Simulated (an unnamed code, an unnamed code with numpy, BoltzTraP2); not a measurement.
# Band extrema and thermoelectric coefficients of NaAgH2 (invented, CuAu-ordered zincblende type), part 3 of 4

Wanted: the gap, valleys, effective masses and constant-relaxation-time transport of NaAgH2 (invented, CuAu-ordered zincblende type).

unnamed code; DFT PBEsol, scalar-relativistic, plane waves, PAW.

So far, gap on the ground-state mesh (eV): step 2 (a first look on a coarse mesh) 1.23; step 3 (relaxing cell and atoms) 0.976; step 4 (relaxing cell and atoms, k-mesh 8×8×6, smearing width 0.02 eV) 0.644. The relaxed cell has a = 3.308, c = 4.749 Å (conventional setting).

**7. Locating the extrema**

An extremum need not lie on a mesh point. Small steps around each candidate give slope and curvature, and a Newton step moves towards the true extremum.

File input.yaml:

```yaml
crystal:
  lattice:
    - [3.3082228883, 0.0, 0.0]
    - [0.0, 3.3082228883, 0.0]
    - [0.0, 0.0, 4.7489589068]
  atoms:
    - { symbol: Na, position: [0.0, 0.0, 0.0] }
    - { symbol: Ag, position: [0.5, 0.5, 0.5] }
    - { symbol: H, position: [0.0, 0.5, 0.3146705258] }
    - { symbol: H, position: [0.5, 0.0, 0.6853294742] }
kpoints:
  mp_grid: { grid: [8, 8, 6] }
hamiltonian:
  xc: pbesol
scf:
  occupations: { method: gaussian, width: 0.01 }
  n_extra_bands: 10
output:
  eigenvalues: true
  eigenstates:
    kpoints:
      - [0.222222222, 0.222222222, 0.0]
      - [0.25, 0.222222222, 0.0]
      - [0.222222222, 0.25, 0.0]
      - [0.222222222, 0.222222222, 0.039875042]
      - [0.241864077, 0.241864077, 0.0]
      - [0.241864077, 0.202580367, 0.0]
      - [0.241864077, 0.222222222, 0.028195912]
      - [0.241864077, 0.222222222, -0.028195912]
      - [0.222222222, 0.241864077, 0.028195912]
      - [0.222222222, 0.241864077, -0.028195912]
      - [0.194444444, 0.222222222, 0.0]
      - [0.222222222, 0.194444444, 0.0]
      - [0.222222222, 0.222222222, -0.039875042]
      - [0.202580367, 0.202580367, 0.0]
      - [0.202580367, 0.241864077, 0.0]
      - [0.202580367, 0.222222222, -0.028195912]
      - [0.202580367, 0.222222222, 0.028195912]
      - [0.222222222, 0.202580367, -0.028195912]
      - [0.222222222, 0.202580367, 0.028195912]
checkpoint:
  read: start.run
  write: ck
  compress: false
  write_wavefunctions: false
  write_every: 100000
```

On the command line:

```bash
> dft run input.yaml --threads 2 --pin off --max-ram 5120MiB --backend cpu --events-out ev --progress --plain --runs-dir out
```

Numbers of over 12 decimals in the logs are rounded to 6 here.

The program printed:

```text
[...]
Crystal: 4 atoms, lattice volume = 51.974 Å³
Basis set: ecut = 420 eV, 1039 PW (Γ)
Bands: 25, of which v1, the nominal top of the filled ones, is band 15 counted from 1 (14 counted from 0)
Symmetry: 8 space group operations
[...]
k-points: 60 of 384 (time reversal used)
[...]
SCF iter   2: F=-9029.469969 eV  HF=-9029.469969 eV  |F-HF|=0.00e0  |Δ(HF+E_count)|=   2.35e-9  Δρ=3.84e-7  dr2=5.13e-11  ethr=1.00e-12  ⟨swp⟩=4.3  Hψ=4474  notcnv=0
SCF 1 converged in 2 iterations: F = -9029.469969 eV  dr2 = 5.13e-11
[...]
SCF converged after 2 iterations
Free energy (F): -9029.469969 eV
[...]
Internal energy: -9029.469969 eV  (E = F + TS)
E sigma→0 (E₀):  -9029.469969 eV
Fermi energy:    6.850754 eV
[...]
--- Band table (eV; the first three rows and the last of 60) ---
  k-point 0: bands = [... 11 lower, 2.7689, 2.7689, 3.1494, 5.5769, 10.3199, 14.1263, 14.4392, 15.0418, ... 6 higher]
  k-point 1: bands = [... 11 lower, 2.7651, 2.7651, 3.1496, 5.0421, 10.8984, 13.7376, 14.9781, 15.1832, ... 6 higher]
  k-point 2: bands = [... 11 lower, 2.7575, 2.7575, 3.1501, 4.0837, 11.8422, 13.2440, 15.5260, 15.5260, ... 6 higher]
  k-point 59: bands = [... 11 lower, 2.9257, 3.3218, 5.4206, 5.4206, 9.9771, 10.2064, 11.8224, 11.8224, ... 6 higher]
```

Elapsed: 3.2 s, on 2 threads of Arm Neoverse V2, shared host; peak memory 0.36 GiB.

**8. Locating the extrema**

input.yaml, the sections that differ from step 7:

```yaml
output:
  eigenvalues: true
  eigenstates:
    kpoints:
      - [0.248361195, 0.248361195, 0.0]
      - [0.257620454, 0.248361195, 0.0]
      - [0.248361195, 0.257620454, 0.0]
      - [0.248361195, 0.248361195, 0.013291681]
      - [0.25490848, 0.25490848, 0.0]
      - [0.25490848, 0.24181391, 0.0]
      - [0.25490848, 0.248361195, 0.009398637]
      - [0.25490848, 0.248361195, -0.009398637]
      - [0.248361195, 0.25490848, 0.009398637]
      - [0.248361195, 0.25490848, -0.009398637]
      - [0.239101936, 0.248361195, 0.0]
      - [0.248361195, 0.239101936, 0.0]
      - [0.248361195, 0.248361195, -0.013291681]
      - [0.24181391, 0.24181391, 0.0]
      - [0.24181391, 0.25490848, 0.0]
      - [0.24181391, 0.248361195, -0.009398637]
      - [0.24181391, 0.248361195, 0.009398637]
      - [0.248361195, 0.24181391, -0.009398637]
      - [0.248361195, 0.24181391, 0.009398637]
# crystal, kpoints, hamiltonian, scf, checkpoint: as in step 7
```

The program printed:

```text
[...]
Crystal: 4 atoms, lattice volume = 51.974 Å³
Basis set: ecut = 420 eV, 1039 PW (Γ)
Bands: 25, of which v1, the nominal top of the filled ones, is band 15 counted from 1 (14 counted from 0)
Symmetry: 8 space group operations
[...]
k-points: 60 of 384 (time reversal used)
[...]
--- Band table (eV; the first three rows and the last of 60) ---
  k-point 0: bands = [... 11 lower, 2.7689, 2.7689, 3.1494, 5.5769, 10.3199, 14.1263, 14.4392, 15.0418, ... 6 higher]
  k-point 1: bands = [... 11 lower, 2.7651, 2.7651, 3.1496, 5.0421, 10.8984, 13.7376, 14.9781, 15.1832, ... 6 higher]
  k-point 2: bands = [... 11 lower, 2.7575, 2.7575, 3.1501, 4.0837, 11.8422, 13.2440, 15.5260, 15.5260, ... 6 higher]
  k-point 59: bands = [... 11 lower, 2.9257, 3.3218, 5.4206, 5.4206, 9.9771, 10.2064, 11.8224, 11.8224, ... 6 higher]
[key lines of the parts left out:]
SCF converged after 2 iterations
Free energy (F): -9029.469969 eV
Fermi energy:    6.850754 eV
```

Run time: 3.2 s. Hardware: 2 threads; peak memory 0.36 GiB; 6.2 s of CPU time.

**9. Curvature at the band edges**

Central differences along 13 directions give the curvature at each extremum. Two step lengths are used, which the caption names.

input.yaml, the sections that differ from step 8:

```yaml
output:
  eigenvalues: true
  eigenstates:
    kpoints:
      - [0.0, -0.5, -0.5]
      - [0.00421216, -0.5, -0.5]
      - [0.0, -0.49578784, -0.5]
      - [0.0, -0.5, -0.493953438]
      - [0.002978447, -0.497021553, -0.5]
      - [0.002978447, -0.502978447, -0.5]
      - [0.002978447, -0.5, -0.495724435]
      - [0.002978447, -0.5, -0.504275565]
      [... 98 more points cut here ...]
# crystal, kpoints, hamiltonian, scf, checkpoint: as in step 8
```

The program printed:

```text
[...]
Crystal: 4 atoms, lattice volume = 51.974 Å³
Basis set: ecut = 420 eV, 1039 PW (Γ)
Bands: 25, of which v1, the nominal top of the filled ones, is band 15 counted from 1 (14 counted from 0)
Symmetry: 8 space group operations
[...]
k-points: 60 of 384 (time reversal used)
[...]
SCF iter   2: F=-9029.469969 eV  HF=-9029.469969 eV  |F-HF|=0.00e0  |Δ(HF+E_count)|=   2.35e-9  Δρ=3.84e-7  dr2=5.13e-11  ethr=1.00e-12  ⟨swp⟩=4.3  Hψ=4474  notcnv=0
SCF 1 converged in 2 iterations: F = -9029.469969 eV  dr2 = 5.13e-11
[...]
SCF converged after 2 iterations
Free energy (F): -9029.469969 eV
[...]
Internal energy: -9029.469969 eV  (E = F + TS)
E sigma→0 (E₀):  -9029.469969 eV
Fermi energy:    6.850754 eV
[...]
--- Band table (eV; the first three rows and the last of 60) ---
  k-point 0: bands = [... 11 lower, 2.7689, 2.7689, 3.1494, 5.5769, 10.3199, 14.1263, 14.4392, 15.0418, ... 6 higher]
  k-point 1: bands = [... 11 lower, 2.7651, 2.7651, 3.1496, 5.0421, 10.8984, 13.7376, 14.9781, 15.1832, ... 6 higher]
  k-point 2: bands = [... 11 lower, 2.7575, 2.7575, 3.1501, 4.0837, 11.8422, 13.2440, 15.5260, 15.5260, ... 6 higher]
  k-point 59: bands = [... 11 lower, 2.9257, 3.3218, 5.4206, 5.4206, 9.9771, 10.2064, 11.8224, 11.8224, ... 6 higher]
```

It took 6.4 s on 2 threads; peak memory 0.35 GiB; 13 s of CPU time.

This step gave:

```
gap                             : 0.6429 eV
least direct gap at the extrema : 2.508 eV
```

Principal masses from central differences at 0.008 and 0.03 1/Å; none where several bands meet, where no mass tensor could be fitted or where the gap at the point is too small for a parabola. Band extrema:

| band | point | k1 | k2 | k3 | valleys in the zone | degeneracy | E - E_VBM (eV) | direct gap there (eV) | m1 (m_e) | m2 (m_e) | m3 (m_e) | DOS mass of one valley (m_e) | conductivity mass (m_e) | non-parabolicity (1/eV) |
| --- | --- | --- | --- | --- | --- | --- | --- | --- | --- | --- | --- | --- | --- | --- |
| conduction | R | 0 | -0.5 | -0.5 | 2 | 1 | 0.6429 | 2.508 | 0.43 | 0.613 | 0.85 | 0.607 | 0.584 | - |
| valence | Γ-M 0.49 | 0.2464 | 0.2464 | 0 | 4 | 1 | 0 | 4.233 | 0.531 | 0.59 | 0.849 | 0.643 | 0.631 | - |

Cartesian directions of the cell. Directional masses, by row:

| band | point | branch from the edge | offset from the edge (eV) | m along 100 (m_e) | m along 010 (m_e) | m along 001 (m_e) | m along 110 (m_e) | m along 101 (m_e) | m along 011 (m_e) | m along 111 (m_e) |
| --- | --- | --- | --- | --- | --- | --- | --- | --- | --- | --- |
| conduction | R | 1 | 0 | 0.849 | 0.608 | 0.428 | 0.714 | 0.569 | 0.507 | 0.585 |
| valence | Γ-M 0.49 | 1 | 0 | 0.557 | 0.557 | 0.84 | 0.533 | 0.675 | 0.675 | 0.606 |

Band alignment, in eV, zero at the valence-band maximum:

|  | energy (eV) |
| --- | --- |
| conduction R | 0.64 |
| valence Γ-M 0.49 | 0.00 |

The refined gap is 0.643 eV, within a few meV of the value on the ground-state mesh.

**10. Boltzmann transport at constant relaxation time**

The bands are interpolated by star functions and summed on a fine mesh. With rigid bands and one relaxation time τ, the Seebeck coefficient is free of τ and the conductivities scale with it.

This step: DFT PBEsol, scalar-relativistic, plane waves, PAW (unnamed code with numpy post-processing).

Numbers from this step:

* hole density-of-states mass at 300 K: 1.61 m_e, all valleys
* electron density-of-states mass at 300 K: 0.954 m_e, all valleys; rough where light
* gap used: 0.6429 eV

Rigid bands, constant relaxation time; rows that the mesh does not resolve are left out; y agrees with x. Transport, by row, the first 40 of 48 rows:

| T (K) | doping (cm^-3, + holes) | mu - E_VBM (eV) | S x (uV/K) | S z (uV/K) | sigma/tau x (1/(Ω m s)) | sigma/tau z (1/(Ω m s)) | kappa_e/tau x (W/(m K s)) | kappa_e/tau z (W/(m K s)) | S² sigma/tau x (W/(m K² s)) | S² sigma/tau z (W/(m K² s)) | R_H, B along z (cm³/C) | Lorenz number (1e-8 V²/K²) | conductivity mass (m_e) | minority/majority carriers | mean S with tau ~ 1/DOS (uV/K) |
| --- | --- | --- | --- | --- | --- | --- | --- | --- | --- | --- | --- | --- | --- | --- | --- |
| 300 | -1.00e21 | 1.032 | -30.2 | -25.2 | 5.03e19 | 5.24e19 | 3.71e14 | 3.80e14 | 4.60e10 | 3.32e10 | -0.00515 | 2.44 | 0.552 | 2.40e-19 | -17.4 |
| 300 | -3.00e20 | 0.8145 | -63.9 | -57 | 1.44e19 | 1.74e19 | 9.93e13 | 1.19e14 | 5.88e10 | 5.66e10 | -0.0182 | 2.29 | 0.548 | 3.60e-15 | -42.4 |
| 300 | -1.00e20 | 0.7186 | -121 | -112.1 | 4.56e18 | 6.09e18 | 2.91e13 | 3.76e13 | 6.67e10 | 7.64e10 | -0.0567 | 2.1 | 0.556 | 4.40e-13 | -87.8 |
| 300 | -3.00e19 | 0.6611 | -206.9 | -197.4 | 1.32e18 | 1.86e18 | 7.91e12 | 1.05e13 | 5.66e10 | 7.25e10 | -0.193 | 1.95 | 0.563 | 1.30e-11 | -165.2 |
| 300 | -1.00e19 | 0.6249 | -295.9 | -286.1 | 4.35e17 | 6.24e17 | 2.54e12 | 3.41e12 | 3.81e10 | 5.11e10 | -0.583 | 1.89 | 0.565 | 1.60e-10 | -250.8 |
| 300 | -3.00e18 | 0.591 | -397.6 | -387.7 | 1.30e17 | 1.88e17 | 7.49e11 | 1.01e12 | 2.06e10 | 2.82e10 | -1.95 | 1.87 | 0.566 | 2.00e-9 | -351.2 |
| 300 | -1.00e18 | 0.5618 | -491.6 | -481.7 | 4.33e16 | 6.26e16 | 2.49e11 | 3.36e11 | 1.05e10 | 1.45e10 | -5.84 | 1.86 | 0.567 | 1.90e-8 | -444.9 |
| 300 | -1.00e17 | 0.502 | -689.8 | -679.9 | 4.33e15 | 6.27e15 | 2.48e10 | 3.36e10 | 2.06e9 | 2.90e9 | -58.4 | 1.86 | 0.567 | 1.90e-6 | -642.8 |
| 300 | 1.00e17 | 0.1614 | 769.6 | 765.9 | 4.58e15 | 3.30e15 | 2.67e10 | 1.87e10 | 2.71e9 | 1.94e9 | 59.2 | 1.93 | 0.678 | 1.90e-6 | 718 |
| 300 | 1.00e18 | 0.1017 | 571.3 | 567.7 | 4.58e16 | 3.30e16 | 2.67e11 | 1.87e11 | 1.50e10 | 1.06e10 | 5.92 | 1.93 | 0.678 | 1.90e-8 | 519.8 |
| 300 | 3.00e18 | 0.073 | 476.9 | 473.3 | 1.37e17 | 9.90e16 | 8.03e11 | 5.62e11 | 3.13e10 | 2.22e10 | 1.97 | 1.93 | 0.678 | 2.10e-9 | 425.6 |
| 300 | 1.00e19 | 0.0408 | 374.2 | 370.5 | 4.58e17 | 3.30e17 | 2.69e12 | 1.88e12 | 6.42e10 | 4.53e10 | 0.591 | 1.94 | 0.678 | 1.80e-10 | 323.5 |
| 300 | 3.00e19 | 0.0094 | 282.3 | 278.6 | 1.38e18 | 9.88e17 | 8.18e12 | 5.72e12 | 1.10e11 | 7.67e10 | 0.196 | 1.97 | 0.678 | 1.80e-11 | 233.4 |
| 300 | 1.00e20 | -0.032 | 187.8 | 184 | 4.60e18 | 3.28e18 | 2.84e13 | 1.98e13 | 1.62e11 | 1.11e11 | 0.0582 | 2.04 | 0.677 | 1.10e-12 | 143.6 |
| 300 | 3.00e20 | -0.0873 | 115.1 | 111.5 | 1.39e19 | 9.71e18 | 9.14e13 | 6.31e13 | 1.84e11 | 1.21e11 | 0.0189 | 2.18 | 0.675 | 4.20e-14 | 78.8 |
| 300 | 1.00e21 | -0.1953 | 60.3 | 59 | 4.72e19 | 3.16e19 | 3.32e14 | 2.24e14 | 1.72e11 | 1.10e11 | 0.00528 | 2.35 | 0.671 | 1.90e-16 | 33.6 |
| 600 | -1.00e21 | 1.026 | -57.9 | -50.5 | 5.07e19 | 5.21e19 | 7.07e14 | 7.22e14 | 1.70e11 | 1.33e11 | -0.00508 | 2.32 | 0.551 | 3.90e-10 | -35.2 |
| 600 | -3.00e20 | 0.8033 | -116.8 | -106 | 1.46e19 | 1.71e19 | 1.87e14 | 2.12e14 | 1.99e11 | 1.92e11 | -0.0179 | 2.11 | 0.549 | 9.70e-8 | -82.8 |
| 600 | -1.00e20 | 0.6932 | -193.8 | -181.3 | 4.69e18 | 5.91e18 | 5.65e13 | 6.70e13 | 1.76e11 | 1.94e11 | -0.0554 | 1.96 | 0.553 | 2.40e-6 | -151.8 |
| 600 | -3.00e19 | 0.6114 | -290.5 | -277.5 | 1.38e18 | 1.80e18 | 1.62e13 | 1.95e13 | 1.17e11 | 1.39e11 | -0.187 | 1.89 | 0.555 | 4.00e-5 | -244.2 |
| 600 | -1.00e19 | 0.549 | -382.6 | -369.7 | 4.59e17 | 6.02e17 | 5.56e12 | 6.58e12 | 6.72e10 | 8.23e10 | -0.562 | 1.94 | 0.556 | 4.00e-4 | -335.2 |
| 600 | -3.00e18 | 0.4849 | -478.9 | -468.9 | 1.39e17 | 1.82e17 | 2.47e12 | 2.53e12 | 3.18e10 | 4.01e10 | -1.84 | 2.71 | 0.555 | 0.0045 | -435.7 |
| 600 | -1.00e18 | 0.4294 | -520 | -533.5 | 4.94e16 | 6.40e16 | 3.06e12 | 2.41e12 | 1.34e10 | 1.82e10 | -4.82 | 8.72 | - | 0.039 | -513.1 |
| 600 | -1.00e17 | 0.3576 | -111 | -309.6 | 1.94e16 | 2.09e16 | 6.60e12 | 5.54e12 | 2.39e8 | 2.01e9 | -3.03 | 52.3 | - | 0.62 | -433.2 |
| 600 | 1.00e17 | 0.3326 | 208.5 | -25.2 | 1.94e16 | 1.81e16 | 6.59e12 | 6.33e12 | 8.45e8 | 11500000 | 3.29 | 57 | - | 0.62 | -236.7 |
| 600 | 1.00e18 | 0.261 | 609.2 | 559.7 | 5.01e16 | 3.60e16 | 3.06e12 | 3.50e12 | 1.86e10 | 1.13e10 | 4.81 | 11.8 | - | 0.039 | 441 |
| 600 | 3.00e18 | 0.2058 | 566.7 | 556.8 | 1.40e17 | 9.82e16 | 2.55e12 | 2.29e12 | 4.51e10 | 3.04e10 | 1.83 | 3.25 | 0.672 | 0.0046 | 494.5 |
| 600 | 1.00e19 | 0.143 | 470 | 465.5 | 4.64e17 | 3.23e17 | 5.79e12 | 4.18e12 | 1.02e11 | 7.01e10 | 0.559 | 2.1 | 0.676 | 4.10e-4 | 411.8 |
| 600 | 3.00e19 | 0.0842 | 376.9 | 372.9 | 1.39e18 | 9.68e17 | 1.67e13 | 1.17e13 | 1.98e11 | 1.35e11 | 0.186 | 2 | 0.676 | 4.40e-5 | 320.5 |
| 600 | 1.00e20 | 0.0151 | 276.7 | 273.1 | 4.65e18 | 3.22e18 | 5.62e13 | 3.90e13 | 3.56e11 | 2.40e11 | 0.0555 | 2.02 | 0.676 | 3.50e-6 | 222.1 |
| 600 | 3.00e20 | -0.0607 | 191.3 | 188.4 | 1.40e19 | 9.58e18 | 1.74e14 | 1.21e14 | 5.12e11 | 3.40e11 | 0.0181 | 2.08 | 0.675 | 2.70e-7 | 140 |
| 600 | 1.00e21 | -0.181 | 113.2 | 113.2 | 4.66e19 | 3.14e19 | 6.12e14 | 4.22e14 | 5.97e11 | 4.02e11 | 0.00514 | 2.2 | 0.678 | 7.80e-9 | 67.3 |
| 900 | -1.00e21 | 1.018 | -84.3 | -74.4 | 5.07e19 | 5.16e19 | 1.02e15 | 1.02e15 | 3.60e11 | 2.85e11 | -0.00505 | 2.22 | 0.553 | 6.40e-7 | -53.5 |
| 900 | -3.00e20 | 0.7827 | -157.4 | -144.3 | 1.47e19 | 1.67e19 | 2.73e14 | 2.95e14 | 3.64e11 | 3.49e11 | -0.0177 | 2.03 | 0.55 | 4.40e-5 | -116.6 |
| 900 | -1.00e20 | 0.6528 | -240.7 | -226.7 | 4.80e18 | 5.75e18 | 8.93e13 | 9.73e13 | 2.78e11 | 2.95e11 | -0.054 | 2 | 0.551 | 7.10e-4 | -195.1 |
| 900 | -3.00e19 | 0.544 | -329.9 | -319.8 | 1.45e18 | 1.77e18 | 4.16e13 | 3.92e13 | 1.58e11 | 1.81e11 | -0.175 | 2.91 | 0.548 | 0.0095 | -289.2 |
| 900 | -1.00e19 | 0.4599 | -344.9 | -365.8 | 5.53e17 | 6.59e17 | 5.45e13 | 4.14e13 | 6.58e10 | 8.82e10 | -0.404 | 9.46 | - | 0.079 | -356.7 |
| 900 | -3.00e18 | 0.3971 | -174.7 | -280.1 | 3.21e17 | 3.47e17 | 8.40e13 | 6.51e13 | 9.79e9 | 2.72e10 | -0.375 | 26.2 | - | 0.39 | -347.1 |
| 900 | -1.00e18 | 0.3729 | -39.9 | -183.3 | 2.91e17 | 2.93e17 | 9.17e13 | 7.54e13 | 4.64e8 | 9.85e9 | -0.174 | 32.8 | - | 0.72 | -302.6 |
| 900 | -1.00e17 | 0.3615 | 31.6 | -124 | 2.87e17 | 2.78e17 | 9.30e13 | 7.91e13 | 2.87e8 | 4.27e9 | -0.0498 | 34.6 | - | 0.97 | -269.5 |

Mean of the diagonal. Table of Seebeck coefficient by p-type doping:

| p-type doping (cm^-3) | 300 K (μV/K) | 600 K (μV/K) | 900 K (μV/K) |
| --- | --- | --- | --- |
| 1.0e17 | 768 | 131 | -4.7 |
| 1.0e18 | 570 | 593 | 65.5 |
| 3.0e18 | 476 | 563 | 206 |
| 1.0e19 | 373 | 468 | 413 |
| 3.0e19 | 281 | 376 | 418 |
| 1.0e20 | 186 | 276 | 331 |
| 3.0e20 | 114 | 190 | 243 |
| 1.0e21 | 59.9 | 113 | 156 |

The density of states by energy, zero at the valence-band maximum; read off at these points:

| energy (eV) | density of states (states/eV/cell) |
| --- | --- |
| -1.50 | 1.16 |
| -1.40 | 1.40 |
| -1.30 | 1.57 |
| -1.20 | 1.51 |
| -1.12 | 1.58 |
| -1.10 | 1.32 |
| -1.00 | 1.32 |
| -0.90 | 1.33 |
| -0.80 | 1.38 |
| -0.70 | 1.36 |
| -0.66 | 1.42 |
| -0.60 | 1.34 |
| -0.50 | 1.11 |
| -0.40 | 0.877 |
| -0.30 | 0.642 |
| -0.20 | 0.417 |
| -0.10 | 0.287 |
| 0.00 | 0.014 |
| 0.10 | 0 |
| 0.20 | 0 |
| 0.30 | 0 |
| 0.40 | 0 |
| 0.50 | 0 |
| 0.60 | 0 |
| 0.70 | 0.0750 |
| 0.80 | 0.134 |
| 0.90 | 0.185 |
| 1.00 | 0.199 |
| 1.10 | 0.219 |
| 1.20 | 0.255 |
| 1.30 | 0.266 |
| 1.40 | 0.268 |
| 1.50 | 0.354 |
| 1.60 | 0.344 |
| 1.68 | 0.468 |
| 1.70 | 0.363 |
| 1.80 | 0.504 |
| 1.90 | 0.436 |
| 2.00 | 0.532 |
| 2.10 | 0.589 |

The hot, lightly doped rows show conduction by both carriers. Its onset is set by the gap, which a semilocal level does not get right.

Settings: bands on 18×18×12 points, 2393 star functions (5 a point), sums on 99×99×70; no shift of the gap.

The thermal density-of-states mass of electrons, 0.95 mₑ, agrees with 0.96 mₑ from the curvature and the valley count.

[end of part 3 of 4]

[Launcher and loader lines and one remark on files are left out of these logs.]

[Logs are printed without paths, hosts, clocks, repeated set-up lines and the standing remarks that a program may print on its own settings, such as how far it seeks lower states.]

[Hosts, paths, dates, database ids (printed as entryN), source tags and the programs' standing remarks are cut or masked in the printed files.]
